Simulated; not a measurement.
# U and J of Ti in KTiS2 in the alpha-NaFeO2 structure from cRPA, part 2 of 2

Aim: the screened on-site interactions of Ti in KTiS2 in the alpha-NaFeO2 structure, for one or more choices of the target bands.

PBE, without spin polarisation; plane waves, no spin–orbit coupling.

So far. Step 3 (Target: d shell, bands v1 to c4 (loose bound)): On average 77 % of these bands' weight lies on the d shell and 15 % on ligand p.

## (4) Target: d shell, bands v1 to c4 (sum over bands, screening cutoff 136 eV, 20 empty bands)

The whole shell is the model, so no transition inside it screens. The screening is summed over a limited number of empty bands, which is cheaper and leaves a tail out.

input.yaml

```yaml
crystal:
  lattice:
    - [1.845700692, 1.065615791, 7.145709709]
    - [-1.845700692, 1.065615791, 7.145709709]
    - [0.0, -2.131231582, 7.145709709]
  atoms:
    - { symbol: K, position: [0.0, 0.0, 0.0] }
    - { symbol: Ti, position: [0.5, 0.5, 0.5] }
    - { symbol: S, position: [0.230093726, 0.230093726, 0.230093726] }
    - { symbol: S, position: [0.769906274, 0.769906274, 0.769906274] }
kpoints:
  mp_grid: { grid: [6, 6, 6] }
hamiltonian:
  xc: pbe
scf:
  occupations: { method: fermi_dirac, width: 0.1 }
  n_extra_bands: 16
output:
  eigenvalues: true
  crpa:
    kmesh: [6, 6, 6]
    target_bands: [v1, c4]
    projections: [{ species: Ti, l: d }]
    accuracy: sum_over_states
    n_empty_bands: 20
    ecut_chi: 136
magnetization:
  spin_polarized: false
```

Launch:

```console
> dft run input.yaml --threads 4 --pin off --max-ram 8192MiB --backend cpu --events-out ev --progress --plain --runs-dir out
```

Numbers of over 12 decimals in the logs are rounded to 6 here.

What it wrote:

```text
[...]
Crystal: 4 atoms, lattice volume = 84.325 Å³
Basis set: ecut = 420 eV, 1667 PW (Γ)
Bands: 33, of which v1, the nominal top of the filled ones, is band 17 counted from 1 (16 counted from 0)
Symmetry: 12 space group operations
[...]
k-points: 32 of 216
[...]
χ-basis size per q: N_G = 290..320
[...]
U and J over all bands: no bound (output.crpa.accuracy: sum_over_states); those below are of the sums over the bands read on the sphere of ecut_chi, with what the atoms add
[...]
screened: U = 2.8805 eV, U' = 2.1683 eV, J = 0.3608 eV
      screened d-shell averages: U_bar = F0 = 2.3108 eV, J_bar = 0.5033 eV
      bare: V = 13.2189 eV, V' = 12.3700 eV, J = 0.4360 eV
      bare d-shell averages: V_bar = F0 = 12.5398 eV, J_bar = 0.6058 eV
[...]
[key lines of the parts left out:]
SCF converged after 6 iterations
Free energy (F): -5847.000177 eV
Fermi energy:    8.480246 eV
```

The job ended after 88 s (4 threads of Arm Neoverse V2, shared host; peak memory 0.75 GiB).

On average 77 % of these bands' weight lies on the d shell and 15 % on ligand p.

crpa.toml:

```text
format = "dft-crpa/5"
scheme = "band"
gauge = "projected_orbitals"
pair_densities = "all_electron"
channels = "unpolarised"
target_bands = [17, 21] # 1-based inclusive; [v1, c4]
n_wann = 5
kmesh = [6, 6, 6]
coulomb_singularity = "probe_charge" # how the value at q + G = 0 is made
n_bands = 37 # of the sum over states
n_bands_solved = 42 # n_bands and the guard bands above it
multiplets_cut = [] # where n_bands ends inside a multiplet, whose members the sum reads at an even weight
ecut_chi_ev = 136.0 # of the sum over states
n_g_chi_min = 290 # of the sum over states
n_g_chi_max = 320 # of the sum over states
occupation_method = "tetrahedron_uncorrected" # the fill of the pass's bands
window_electrons = 1.0000000000000053
eps_inv_head = 0.17982091688704782 # over all bands where the run has bounds, under no bound itself
head_ev = 0.1740288710835277 # what the value at q + G = 0 adds to the screened u_ev, u_prime_ev and u_bar_ev
gauge_min_gram_eig = 0.5495391792756649
accuracy = "sum_over_states" # no bound

[[shells]]
site = 1 # counted from 0, as a deck's `site` is
l = "d"
label = "3D" # of the pseudo-atomic shell
wannier_functions = [1, 2, 3, 4, 5] # counted from 1, as the tensor files' indices are
mr = [1, 2, 3, 4, 5] # each function's real harmonic by wannier90's number, 1 to 2l+1, in the order of wannier_functions

[shells.screened]
u_ev = 2.8805225675031703
u_prime_ev = 2.1683168939594086
j_ev = 0.3608240683078531
u_bar_ev = 2.310758028668161
j_bar_ev = 0.5032652030166054

[shells.bare]
v_ev = 13.218857448304965
v_prime_ev = 12.370000359542136
j_ev = 0.4360008737755113
v_bar_ev = 12.539771777294701
j_bar_ev = 0.605772291528077
```

| shell | U (eV) | U′ (eV) | J (eV) | bare U (eV) | bare J (eV) |
| --- | --- | --- | --- | --- | --- |
| Ti2 d | 2.88 | 2.17 | 0.36 | 13.22 | 0.44 |

## (5) Target: tried as d shell, bands v1 to c4 (tighter bound)

This window is tried by its count of bands; whether the orbitals span it shows in the run. The bound on the screening is tightened.

Changes to input.yaml since step 4:

```diff
@@ -23,5 +23,3 @@
     projections: [{ species: Ti, l: d }]
-    accuracy: sum_over_states
-    n_empty_bands: 20
-    ecut_chi: 136
+    accuracy: medium
 magnetization:
```

What it wrote:

```text
scf.n_extra_bands = 16 over 17 filled bands (N_el = 33.0): the run solves 33 bands
Engine: dft, aarch64-unknown-linux-gnu
Pseudopotentials: kind: paw
Pseudopotential: K, paw, valence charge 9, recommended cutoff 420 eV (normal), K.paw
Pseudopotential: Ti, paw, valence charge 12, recommended cutoff 420 eV (normal), Ti.paw
Pseudopotential: S, paw, valence charge 6, recommended cutoff 420 eV (normal), S.paw
Functional definition: PBE
  parameter kappa = 0.804
  parameter beta = 0.066725
  exchange = pbe_x(kappa = kappa, mu = beta*pi^2/3)
[...]
SCF 1 converged in 6 iterations: F = -5847.000177 eV  dr2 = 8.32e-8
[...]
NSCF: frozen V_eff on 32 k-points
NSCF: frozen V_eff on 216 k-points
cRPA screening: q 1/216
cRPA screening: q 2/216
cRPA screening: q 8/216 (q-point 3)
cRPA screening: q 14/216 (q-point 4)
cRPA screening: q 17/216 (q-point 8)
cRPA screening: q 23/216 (q-point 9)
cRPA screening: q 35/216 (q-point 10)
cRPA screening: q 47/216 (q-point 11)
cRPA screening: q 59/216 (q-point 12)
cRPA screening: q 65/216 (q-point 15)
[...]
cRPA screening: q 124/216 (q-point 52)
cRPA screening: q 136/216 (q-point 53)
cRPA screening: q 148/216 (q-point 54)
cRPA screening: q 160/216 (q-point 58)
```

The job ended after 20 min (4 threads; peak memory 1.1 GiB).

The run was stopped unfinished when the time set aside for it ran out, so what it printed is not taken as a result.

## (6) Target: tried as d shell with ligand p, bands v7 to c4 (loose bound)

This window is tried by its count of bands; whether the orbitals span it shows in the run. The screening is solved for all empty bands at once, to a loose bound.

Changes to input.yaml since step 5:

```diff
@@ -21,5 +21,5 @@
     kmesh: [6, 6, 6]
-    target_bands: [v1, c4]
-    projections: [{ species: Ti, l: d }]
-    accuracy: medium
+    target_bands: [v7, c4]
+    projections: [{ species: Ti, l: d }, { species: S, l: p }]
+    accuracy: low
 magnetization:
```

What it wrote:

```text
scf.n_extra_bands = 16 over 17 filled bands (N_el = 33.0): the run solves 33 bands
Engine: dft, aarch64-unknown-linux-gnu
Pseudopotentials: kind: paw
Pseudopotential: K, paw, valence charge 9, recommended cutoff 420 eV (normal), K.paw
Pseudopotential: Ti, paw, valence charge 12, recommended cutoff 420 eV (normal), Ti.paw
Pseudopotential: S, paw, valence charge 6, recommended cutoff 420 eV (normal), S.paw
Functional definition: PBE
[...]
k-point 31: bands = [... 13 lower, 5.4546, 6.8186, 6.8186, 8.4372, 8.4372, 9.0991, 10.8906, 10.8906, ... 12 higher]
Error: SIGTERM received: cancelled by the caller after 88 completed screening wavevectors, in an analysis behind the self-consistent cycle: that cycle's result was reported, and what else the deck asks for behind it is given out only as far as it was finished by then, or is formed of that: a new run makes the rest, from the state that this one saved, where it saved one
[key lines of the parts left out:]
SCF converged after 6 iterations
Free energy (F): -5847.000177 eV
Fermi energy:    8.480246 eV
```

Wall time 9.8 min (4 threads); peak memory 1.2 GiB.

The run was stopped unfinished when the time set aside for it ran out, so what it printed is not taken as a result.

## (7) Target: a window that need not be isolated, bands v3 to c2 (loose bound)

This window is tried by its count of bands; whether the orbitals span it shows in the run. The screening is solved for all empty bands at once, to a loose bound.

Changes to input.yaml since step 6:

```diff
@@ -21,4 +21,4 @@
     kmesh: [6, 6, 6]
-    target_bands: [v7, c4]
-    projections: [{ species: Ti, l: d }, { species: S, l: p }]
+    target_bands: [v3, c2]
+    projections: [{ species: Ti, l: d }]
     accuracy: low
```

What it wrote:

```text
scf.n_extra_bands = 16 over 17 filled bands (N_el = 33.0): the run solves 33 bands
Engine: dft, aarch64-unknown-linux-gnu
Pseudopotentials: kind: paw
Pseudopotential: K, paw, valence charge 9, recommended cutoff 420 eV (normal), K.paw
Pseudopotential: Ti, paw, valence charge 12, recommended cutoff 420 eV (normal), Ti.paw
Pseudopotential: S, paw, valence charge 6, recommended cutoff 420 eV (normal), S.paw
Functional definition: PBE
[...]
k-point 2: bands = [... 13 lower, 5.0125, 5.7843, 5.8879, 8.2777, 9.1601, 9.4372, 10.4205, 10.7464, ... 12 higher]
  k-point 31: bands = [... 13 lower, 5.4546, 6.8186, 6.8186, 8.4372, 8.4372, 9.0991, 10.8906, 10.8906, ... 12 higher]
Error: cRPA refused: cRPA: at k-index 0 (counted from 0) a combination of the orbitals of output.crpa.projections has almost no weight in output.crpa.target_bands (least eigenvalue of their Gram matrix -4.34e-16, under 1e-3); select orbitals that those bands are made of
[key lines of the parts left out:]
SCF converged after 6 iterations
Free energy (F): -5847.000177 eV
Fermi energy:    8.480246 eV
```

Elapsed: 2.8 s, on 4 threads; peak memory 0.62 GiB.

The ground state converged, but the program refused the screening step: “cRPA refused: cRPA: at k-index 0 (counted from 0) a combination of the orbitals of projections has almost no weight in target_bands (least eigenvalue of their Gram matrix -4.34e-16, under 1e-3); select orbitals that those bands are made of”.

## (8) All models together

| target | settings | U(Ti) (eV) | J (eV) | U over bare U | CPU time |
| --- | --- | --- | --- | --- | --- |
| d shell | loose bound | 2.69 | 0.32 | 0.20 | 50 min |
| d shell | sum over bands, screening cutoff 136 eV, 20 empty bands | 2.88 | 0.36 | 0.22 | 5.5 min |

## (9) What came out

```yaml
u_ti_d_shell: 2.69 eV
j_ti_d_shell: 0.319 eV
```

**Reading.** For Ti in KTiS2 in the alpha-NaFeO2 structure the d shell model has U = 2.69 eV and J = 0.32 eV. In the d shell model screening cuts U from 13.2 to 2.69 eV, while J keeps 73 % of its bare value, since exchange moves no net charge and is hard to screen. The plain sum over bands gives 2.88 eV, +7 % from the bounded value, at 0.11 times its CPU time. The open shell is treated without spin polarisation, as is usual for a model's starting point; a magnetic state would screen otherwise. The values are static and belong to projected orbitals on a coarse mesh, with which they are not converged; they are not the U of linear response. The cell was built from a prototype and relaxed; a distortion that needs a larger cell, or another structure that the compound may prefer, is not captured.

[Logs and program files are shortened in this print: banners, set-up blocks, solver, clock and traceback lines can be left out without a mark of their own.]

[Logs are printed without paths, hosts, clocks, repeated set-up lines and the standing remarks that a program may print on its own settings, such as how far it seeks lower states.]

[Hosts, paths, dates, database ids (printed as entryN), source tags and the programs' standing remarks are cut or masked in the printed files.]

[Where a cell is said to come from a database of computed structures, the database is the Materials Project.]
